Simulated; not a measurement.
# Al(111) with 4 thermally displaced layers, 2x2: scattering by thermal displacements, part 2 of 2

How much do lattice vibrations at 80 K scatter the electrons of Al? Layers with random displacements are laid between perfect leads, and the resistance is followed against their length. The measured value for the pure metal at this temperature is 0.245 µΩ cm (CRC Handbook of Chemistry and Physics, 84th ed., 2003, Electrical Resistivity of Pure Metals).

unnamed code; plane-wave DFT, PBE, PAW files; ballistic transport by layer matching (Landauer), zero bias; PAW set soft_1.

So far, open channels per spin nearest the Fermi level: step 2 (with 4 displaced layers) 5.41.

## Step 3: With 8 displaced layers

Each atom of 8 layers is moved at random, by amounts drawn from a normal law 0.0621 Å wide in each direction from the Debye model (428 K) at 80 K. A fresh draw is used; the growth of the resistance with length is what counts.

System of this step: Al(111) with 8 thermally displaced layers, 2x2. The cell holds 56 atoms: 56 Al. Cell: a = 5.725 Å, b = 5.725 Å, c = 32.761 Å, α = 87.5°, β = 92.5°, γ = 120.0°. It derives from Al. Regions: lead, 24 atoms (24 Al); scattering region, 32 atoms (32 Al). The structure is stacked along c, and the current runs across the ab planes.

The input, input.yaml:

```yaml
crystal:
  lattice:
    - [5.7246940741, 0.0, 0.0]
    - [-2.862347037, 4.957730497, 0.0]
    - [-1.4311735185, 0.8262884162, 32.7193519684]
  atoms:
    - { symbol: Al, position: [0.005952381, 0.994047619, 0.0357142857] }
    - { symbol: Al, position: [0.005952381, 0.494047619, 0.0357142857] }
    - { symbol: Al, position: [0.505952381, 0.994047619, 0.0357142857] }
    - { symbol: Al, position: [0.505952381, 0.494047619, 0.0357142857] }
    - { symbol: Al, position: [0.1845238095, 0.3154761905, 0.1071428571] }
    - { symbol: Al, position: [0.1845238095, 0.8154761905, 0.1071428571] }
    - { symbol: Al, position: [0.6845238095, 0.3154761905, 0.1071428571] }
    - { symbol: Al, position: [0.6845238095, 0.8154761905, 0.1071428571] }
    - { symbol: Al, position: [0.3630952381, 0.1369047619, 0.1785714286] }
    - { symbol: Al, position: [0.3630952381, 0.6369047619, 0.1785714286] }
    - { symbol: Al, position: [0.8630952381, 0.1369047619, 0.1785714286] }
    - { symbol: Al, position: [0.8630952381, 0.6369047619, 0.1785714286] }
    - { symbol: Al, position: [0.0695776852, 0.9747036178, 0.2506787282] }
    - { symbol: Al, position: [0.028730618, 0.458069712, 0.2512467613] }
    - { symbol: Al, position: [0.5302941766, 0.9631496973, 0.2508163867] }
    - { symbol: Al, position: [0.5415917287, 0.4437011413, 0.2487433105] }
    - { symbol: Al, position: [0.2087201833, 0.2645491399, 0.3247319367] }
    - { symbol: Al, position: [0.2168349301, 0.7839670297, 0.3209374967] }
    - { symbol: Al, position: [0.7459013323, 0.2961107296, 0.3226314194] }
    - { symbol: Al, position: [0.6968621412, 0.7801976251, 0.3227270116] }
    - { symbol: Al, position: [0.4064115401, 0.0928689585, 0.3963174626] }
    - { symbol: Al, position: [0.3806268514, 0.5926029659, 0.3946329671] }
    - { symbol: Al, position: [0.911950583, 0.1262286335, 0.3932151739] }
    - { symbol: Al, position: [0.8892248409, 0.596803505, 0.3907848646] }
    - { symbol: Al, position: [0.0676468456, 0.930336619, 0.4653894503] }
    - { symbol: Al, position: [0.087238559, 0.4126262268, 0.4674936262] }
    - { symbol: Al, position: [0.5839912115, 0.942489545, 0.4634637779] }
    - { symbol: Al, position: [0.5712893868, 0.4254233525, 0.466244625] }
    - { symbol: Al, position: [0.2536060694, 0.2371331827, 0.5331670738] }
    - { symbol: Al, position: [0.2442028752, 0.7500349327, 0.5375939247] }
    - { symbol: Al, position: [0.7477123551, 0.2303052721, 0.5373723462] }
    - { symbol: Al, position: [0.7377818982, 0.73491351, 0.5368937078] }
    - { symbol: Al, position: [0.4123364734, 0.0705030226, 0.606038219] }
    - { symbol: Al, position: [0.4352995638, 0.5644633785, 0.6075267079] }
    - { symbol: Al, position: [0.9377559425, 0.055521062, 0.6098415517] }
    - { symbol: Al, position: [0.9480616876, 0.5756827549, 0.6093551385] }
    - { symbol: Al, position: [0.1269580019, 0.8974604493, 0.6787149941] }
    - { symbol: Al, position: [0.0965181492, 0.3854556913, 0.677109985] }
    - { symbol: Al, position: [0.5990915632, 0.8903241512, 0.6774916532] }
    - { symbol: Al, position: [0.5954655423, 0.3737469076, 0.6790811998] }
    - { symbol: Al, position: [0.3038433246, 0.2249133143, 0.7499735736] }
    - { symbol: Al, position: [0.3121275168, 0.7255451479, 0.7521843667] }
    - { symbol: Al, position: [0.7737996295, 0.2236260575, 0.7506449981] }
    - { symbol: Al, position: [0.7987141961, 0.7128651144, 0.7507269231] }
    - { symbol: Al, position: [0.4702380952, 0.0297619048, 0.8214285714] }
    - { symbol: Al, position: [0.4702380952, 0.5297619048, 0.8214285714] }
    - { symbol: Al, position: [0.9702380952, 0.0297619048, 0.8214285714] }
    - { symbol: Al, position: [0.9702380952, 0.5297619048, 0.8214285714] }
    - { symbol: Al, position: [0.1488095238, 0.8511904762, 0.8928571429] }
    - { symbol: Al, position: [0.1488095238, 0.3511904762, 0.8928571429] }
    - { symbol: Al, position: [0.6488095238, 0.8511904762, 0.8928571429] }
    - { symbol: Al, position: [0.6488095238, 0.3511904762, 0.8928571429] }
    - { symbol: Al, position: [0.3273809524, 0.1726190476, 0.9642857143] }
    - { symbol: Al, position: [0.3273809524, 0.6726190476, 0.9642857143] }
    - { symbol: Al, position: [0.8273809524, 0.1726190476, 0.9642857143] }
    - { symbol: Al, position: [0.8273809524, 0.6726190476, 0.9642857143] }
kpoints:
  mp_grid: { grid: [5, 5, 1] }
hamiltonian:
  xc: pbe
  pseudopotentials: { kind: paw, paw: { folder: soft_1 } }
scf:
  occupations: { method: fermi_dirac, width: 0.1 }
output:
  transmission:
    leads: [[0, 4]]
    kmesh: [10, 10]
    e_range: [-0.05, 0.05]
    de: 0.05
  write_potential: true
  write_density: true
  volumetric_format: npy
```

Launch:

```console
$ dft run input.yaml --threads 4 --pin off --max-ram 15360MiB --backend cpu --events-out ev --progress --plain --runs-dir out
```

Numbers of over 12 decimals in the logs are rounded to 6 here.

The program printed:

```text
[...]
Crystal: 56 atoms, lattice volume = 928.624 Å³
Basis set: ecut = 420 eV, 18271 PW (Γ)
Bands: 140, of which v1, the nominal top of the filled ones, is band 84 counted from 1 (83 counted from 0)
Symmetry: 1 space group operations
[...]
k-points: 13 of 25 (time reversal used)
[...]
SCF iter   1: F=—  HF=-30101.391837 eV  |F-HF|=—  |Δ(HF+E_count)|=         —  Δρ=2.30e-2  dr2=6.24e0  ethr=3.10e-3  ⟨swp⟩=7.5  Hψ=8734  notcnv=0  defer=46
[...]
SCF iter   7: F=-30099.273141 eV  HF=-30099.273141 eV  |F-HF|=9.53e-9  |Δ(HF+E_count)|=   1.88e-8  Δρ=9.01e-7  dr2=1.65e-8  ethr=5.95e-11  ⟨swp⟩=12.4  Hψ=6132  notcnv=0
SCF 1 converged in 7 iterations: F = -30099.273141 eV  dr2 = 1.65e-8
[...]
transmission: 222 of 2132 steps passed
transmission: 432 of 2132 steps passed
[...]
transmission: 2132 of 2132 steps passed
SCF converged after 7 iterations
Free energy (F): -30099.273141 eV
[...]
Internal energy: -30098.368995 eV  (E = F + TS)
E sigma→0 (E₀):  -30098.821068 eV
Entropy (-TS):   -0.904146 eV (-16.145 meV/atom)
Fermi energy:    7.942852 eV
[...]
--- Band table (eV; the first three rows and the last of 13) ---
  k-point 0: bands = [... 80 lower, 6.5407, 6.5551, 6.5947, 7.0475, 7.0736, 7.1140, 7.1341, 7.2092, ... 52 higher]
  k-point 1: bands = [... 80 lower, 6.9411, 7.0671, 7.1280, 7.1657, 7.1863, 7.6390, 7.6808, 7.6996, ... 52 higher]
  k-point 2: bands = [... 80 lower, 8.0008, 8.0369, 8.0994, 8.1205, 8.1601, 8.1900, 8.2057, 8.2866, ... 52 higher]
  k-point 12: bands = [... 80 lower, 7.7515, 7.9269, 7.9372, 7.9810, 8.0013, 8.0067, 8.0365, 8.0637, ... 52 higher]
--- Transmission ---
  basis      : 253 plane waves across, 41 finite elements along
  points     : 52, standing for a mesh of 10 x 10
[...]
channels       : 5.410000e0 a spin
[...]
junction   : crystal 0 to crystal 0, 0.70 to 31.08 Å
    transmission   : 5.105239e0 a spin
[...]
```

It took 13 min on 4 threads of Arm Neoverse V1, shared host; peak memory 3.1 GiB; 42 min of CPU time.

Numbers from this step:

* free energy: -30099.2731 eV
* energy at zero smearing: -30098.8211 eV
* Fermi energy: 7.943 eV
* transmission per spin nearest the Fermi level: 5.105
* step of the lead's potential: 3.7 meV

Per spin. Table of transmission, zone mean by energy, zero at the Fermi level:

```csv
energy (eV),"transmission, zone mean"
-0.0500,4.95
0.0000,5.11
0.0500,5.23
```

Over the solved energies the transmission per spin lies between 4.95 and 5.23, out of 5.41 channels of the lead on average (up to 5.59).

## Step 4: With 12 displaced layers

Each atom of 12 layers is moved at random, by amounts drawn from a normal law 0.0621 Å wide in each direction from the Debye model (428 K) at 80 K. A fresh draw is used; the growth of the resistance with length is what counts.

System of this step: Al(111) with 12 thermally displaced layers, 2x2. The cell holds 72 atoms: 72 Al. Its edges and angles: a = 5.725 Å, b = 5.725 Å, c = 42.068 Å, α = 90.0°, β = 90.0°, γ = 120.0°. It derives from Al. Regions: lead, 24 atoms (24 Al); scattering region, 48 atoms (48 Al). The structure is stacked along c, and the current runs across the ab planes.

The input, input.yaml:

```yaml
crystal:
  lattice:
    - [5.7246940741, 0.0, 0.0]
    - [-2.862347037, 4.957730497, 0.0]
    - [0.0, 0.0, 42.0677382451]
  atoms:
    - { symbol: Al, position: [0.0, 0.0, 0.0277777778] }
    - { symbol: Al, position: [0.0, 0.5, 0.0277777778] }
    - { symbol: Al, position: [0.5, 0.0, 0.0277777778] }
    - { symbol: Al, position: [0.5, 0.5, 0.0277777778] }
    - { symbol: Al, position: [0.1666666667, 0.3333333333, 0.0833333333] }
    - { symbol: Al, position: [0.1666666667, 0.8333333333, 0.0833333333] }
    - { symbol: Al, position: [0.6666666667, 0.3333333333, 0.0833333333] }
    - { symbol: Al, position: [0.6666666667, 0.8333333333, 0.0833333333] }
    - { symbol: Al, position: [0.3333333333, 0.1666666667, 0.1388888889] }
    - { symbol: Al, position: [0.3333333333, 0.6666666667, 0.1388888889] }
    - { symbol: Al, position: [0.8333333333, 0.1666666667, 0.1388888889] }
    - { symbol: Al, position: [0.8333333333, 0.6666666667, 0.1388888889] }
    - { symbol: Al, position: [0.001217848, 0.9955014092, 0.1916354692] }
    - { symbol: Al, position: [0.9937808085, 0.489926089, 0.1960399934] }
    - { symbol: Al, position: [0.4973886648, 0.0010462735, 0.1931894603] }
    - { symbol: Al, position: [0.4943850724, 0.4998554455, 0.1922503423] }
    - { symbol: Al, position: [0.1692657608, 0.3320038322, 0.2482485298] }
    - { symbol: Al, position: [0.1438498614, 0.8397638879, 0.2495604277] }
    - { symbol: Al, position: [0.6594336162, 0.33037339, 0.2526831832] }
    - { symbol: Al, position: [0.6666689319, 0.8344190123, 0.2478033901] }
    - { symbol: Al, position: [0.3569645545, 0.178166388, 0.3071315642] }
    - { symbol: Al, position: [0.3395954453, 0.6781559448, 0.3061034947] }
    - { symbol: Al, position: [0.8390355256, 0.1647590922, 0.3033784216] }
    - { symbol: Al, position: [0.8323749169, 0.6424140367, 0.3052011363] }
    - { symbol: Al, position: [0.9912444081, 0.9869288741, 0.3620167778] }
    - { symbol: Al, position: [0.9950876461, 0.4945243272, 0.3618789884] }
    - { symbol: Al, position: [0.5035315628, 0.0174093644, 0.3616302583] }
    - { symbol: Al, position: [0.4826666297, 0.4756307376, 0.3591793809] }
    - { symbol: Al, position: [0.178146748, 0.332699066, 0.4162484522] }
    - { symbol: Al, position: [0.1764653474, 0.8172567099, 0.41580157] }
    - { symbol: Al, position: [0.6652114247, 0.3406824381, 0.4156865345] }
    - { symbol: Al, position: [0.6499487966, 0.8132145186, 0.4177440154] }
    - { symbol: Al, position: [0.3390982948, 0.1606957985, 0.4724634976] }
    - { symbol: Al, position: [0.3163452217, 0.6607529982, 0.4742576441] }
    - { symbol: Al, position: [0.8492856048, 0.1956245786, 0.4710594309] }
    - { symbol: Al, position: [0.8384069155, 0.6642162122, 0.4730580125] }
    - { symbol: Al, position: [0.9964047167, 0.9929659876, 0.5264961892] }
    - { symbol: Al, position: [0.0327961705, 0.4990305632, 0.5247988943] }
    - { symbol: Al, position: [0.4972088872, 0.0084984959, 0.527039197] }
    - { symbol: Al, position: [0.5210492165, 0.5125639801, 0.5275527528] }
    - { symbol: Al, position: [0.1552438595, 0.3207392375, 0.5822993871] }
    - { symbol: Al, position: [0.1582240538, 0.8484291405, 0.5856830158] }
    - { symbol: Al, position: [0.6456261129, 0.318522213, 0.5807209996] }
    - { symbol: Al, position: [0.6367370354, 0.7943987553, 0.5816460312] }
    - { symbol: Al, position: [0.3452446364, 0.1623340347, 0.6401512266] }
    - { symbol: Al, position: [0.3390597559, 0.6887347303, 0.6391831611] }
    - { symbol: Al, position: [0.8451827553, 0.1986585461, 0.6384095996] }
    - { symbol: Al, position: [0.8213426902, 0.6691973905, 0.6388315242] }
    - { symbol: Al, position: [0.005798783, 0.9884483138, 0.6956331213] }
    - { symbol: Al, position: [0.0050719536, 0.4916312607, 0.6946855782] }
    - { symbol: Al, position: [0.505683528, 0.0294021716, 0.6934043341] }
    - { symbol: Al, position: [0.4884024514, 0.4866408711, 0.693933176] }
    - { symbol: Al, position: [0.1714145881, 0.3429567412, 0.7490982278] }
    - { symbol: Al, position: [0.1557730648, 0.8155791684, 0.7487778138] }
    - { symbol: Al, position: [0.7031055425, 0.3463841926, 0.7488457299] }
    - { symbol: Al, position: [0.6460356909, 0.8211054558, 0.7499679596] }
    - { symbol: Al, position: [0.3290454146, 0.1573369102, 0.8036551092] }
    - { symbol: Al, position: [0.3516035107, 0.6723280561, 0.8050022674] }
    - { symbol: Al, position: [0.8276195773, 0.1600295741, 0.8012186151] }
    - { symbol: Al, position: [0.8278797478, 0.6532485483, 0.8040744538] }
    - { symbol: Al, position: [0.0, 0.0, 0.8611111111] }
    - { symbol: Al, position: [0.0, 0.5, 0.8611111111] }
    - { symbol: Al, position: [0.5, 0.0, 0.8611111111] }
    - { symbol: Al, position: [0.5, 0.5, 0.8611111111] }
    - { symbol: Al, position: [0.1666666667, 0.3333333333, 0.9166666667] }
    - { symbol: Al, position: [0.1666666667, 0.8333333333, 0.9166666667] }
    - { symbol: Al, position: [0.6666666667, 0.3333333333, 0.9166666667] }
    - { symbol: Al, position: [0.6666666667, 0.8333333333, 0.9166666667] }
    - { symbol: Al, position: [0.3333333333, 0.1666666667, 0.9722222222] }
    - { symbol: Al, position: [0.3333333333, 0.6666666667, 0.9722222222] }
    - { symbol: Al, position: [0.8333333333, 0.1666666667, 0.9722222222] }
    - { symbol: Al, position: [0.8333333333, 0.6666666667, 0.9722222222] }
kpoints:
  mp_grid: { grid: [5, 5, 1] }
hamiltonian:
  xc: pbe
  pseudopotentials: { kind: paw, paw: { folder: soft_1 } }
scf:
  occupations: { method: fermi_dirac, width: 0.1 }
output:
  transmission:
    leads: [[0, 4]]
    kmesh: [10, 10]
    e_range: [-0.05, 0.05]
    de: 0.05
  write_potential: true
  write_density: true
  volumetric_format: npy
```

The program printed:

```text
[...]
Crystal: 72 atoms, lattice volume = 1193.945 Å³
Basis set: ecut = 420 eV, 23469 PW (Γ)
Bands: 180, of which v1, the nominal top of the filled ones, is band 108 counted from 1 (107 counted from 0)
Symmetry: 1 space group operations
[...]
k-points: 13 of 25 (time reversal used)
[...]
SCF iter   1: F=—  HF=-38701.600501 eV  |F-HF|=—  |Δ(HF+E_count)|=         —  Δρ=2.32e-2  dr2=9.04e0  ethr=3.10e-3  ⟨swp⟩=6.2  Hψ=10742  notcnv=0  defer=88
[...]
SCF iter   7: F=-38698.809724 eV  HF=-38698.809724 eV  |F-HF|=2.09e-8  |Δ(HF+E_count)|=   6.72e-9  Δρ=1.35e-6  dr2=4.10e-8  ethr=4.63e-11  ⟨swp⟩=13.7  Hψ=9666  notcnv=0
SCF 1 converged in 7 iterations: F = -38698.809724 eV  dr2 = 4.10e-8
[...]
transmission: 273 of 2704 steps passed
transmission: 549 of 2704 steps passed
[...]
transmission: 2704 of 2704 steps passed
SCF converged after 7 iterations
Free energy (F): -38698.809724 eV
[...]
Internal energy: -38697.574837 eV  (E = F + TS)
E sigma→0 (E₀):  -38698.192280 eV
Entropy (-TS):   -1.234887 eV (-17.151 meV/atom)
Fermi energy:    7.956329 eV
[...]
--- Band table (eV; the first three rows and the last of 13) ---
  k-point 0: bands = [... 104 lower, 6.6170, 6.6586, 6.6671, 6.8211, 6.8382, 6.8527, 6.8606, 6.8770, ... 68 higher]
  k-point 1: bands = [... 104 lower, 6.9418, 6.9636, 7.1357, 7.1556, 7.1693, 7.1708, 7.2104, 7.4127, ... 68 higher]
  k-point 2: bands = [... 104 lower, 8.0199, 8.0367, 8.0564, 8.0794, 8.1108, 8.1199, 8.1381, 8.1843, ... 68 higher]
  k-point 12: bands = [... 104 lower, 7.7339, 7.9066, 7.9264, 7.9519, 7.9898, 8.0148, 8.0411, 8.0576, ... 68 higher]
--- Transmission ---
  basis      : 253 plane waves across, 52 finite elements along
  points     : 52, standing for a mesh of 10 x 10
[...]
channels       : 5.590000e0 a spin
[...]
junction   : crystal 0 to crystal 0, 0.70 to 40.43 Å
    transmission   : 4.997354e0 a spin
[...]
```

Wall time 16 min (4 threads); peak memory 4.8 GiB; 52 min of CPU time.

This step gave:

```
free energy                                    : -38698.8097 eV
energy at zero smearing                        : -38698.1923 eV
Fermi energy                                   : 7.956 eV
transmission per spin nearest the Fermi level  : 4.997
open channels per spin nearest the Fermi level : 5.59
step of the lead's potential                   : 5 meV
```

Per spin. The transmission, zone mean by energy, zero at the Fermi level:

```csv
energy (eV),"transmission, zone mean"
-0.0500,4.81
0.0000,5.00
0.0500,4.95
```

Over the solved energies the transmission per spin lies between 4.81 and 5.00, out of 5.47 channels of the lead on average (up to 5.59).

## Step 5: The fit

This step: plane-wave DFT, PBE, PAW files; ballistic transport by layer matching (Landauer), zero bias; resistivity from the slope of the area resistance; PAW set soft_1.

Numbers from this step:

```yaml
resistivity: 2.790 µΩ cm
intercept: -0.005550 fΩ m²
scatter_about_the_fit: 0.003217 fΩ m²
```

Resistance, by row:

```csv
run,length (Å),T,channels N,RA (fΩ m²)
n4,9.348,5.246,5.423,0.02281
n8,18.7,5.094,5.41,0.04207
n12,28.05,4.919,5.47,0.07498
```

The area resistance by length of the displaced region:

```csv
length of the displaced region (Å),area resistance (fΩ m²)
9.35,0.0228
18.70,0.0421
28.05,0.0750
```

The area resistance goes from 0.023 to 0.075 fΩ m² between 9.3 and 28.0 Å, a slope of 2.8 µΩ cm.

By hand from the end points: (0.07498 − 0.02281) fΩ m² / (28.05 − 9.35) Å = 2.8 µΩ cm, since 1 fΩ m² per Å is 1000 µΩ cm.

## Step 6: Summary of results

```json
{"resistivity from the slope": "2.79 µΩ cm", "area resistance over 9.35 Å": "0.0228 fΩ m²", "area resistance over 18.7 Å": "0.0421 fΩ m²", "area resistance over 28.0 Å": "0.0750 fΩ m²"}
```

In words: The slope gives 2.8 µΩ cm. The points scatter by 0.0032 fΩ m² about the line, with one random draw a length in a 2x2 cell, so the slope is a rough value. The mean square of the displacements drawn is 0.78, 0.99 and 1.2 of the nominal one at the three lengths; with each resistance scaled back by that, the slope is 1.8 µΩ cm, the value used below. The lead's own channel count moves between the runs (5.42, 5.41 and 5.47), which shifts RA and the slope too. Read with a model of isotropic scattering on a spherical Fermi surface and the lead's 1.5×10¹⁵ S/m², this slope means a mean free path near 334 Å; over these lengths the model's slope is 1.21 times its bulk resistivity, which would be 1.5 µΩ cm. This far under the Debye temperature the model doesn't describe a real metal: frozen displacements count zero-point motion as scattering and turn electrons through all angles, while in the metal the short-wave phonons freeze out. The measured value is 0.245 µΩ cm (CRC Handbook of Chemistry and Physics, 84th ed., 2003, Electrical Resistivity of Pure Metals); the scaled slope is 7.5 times that and the corrected value 6.2: clearly high.

[Logs are printed without paths, hosts, clocks, repeated set-up lines and the standing remarks that a program may print on its own settings, such as how far it seeks lower states.]

[Hosts, paths, dates, database ids (printed as entryN), source tags and the programs' standing remarks are cut or masked in the printed files.]
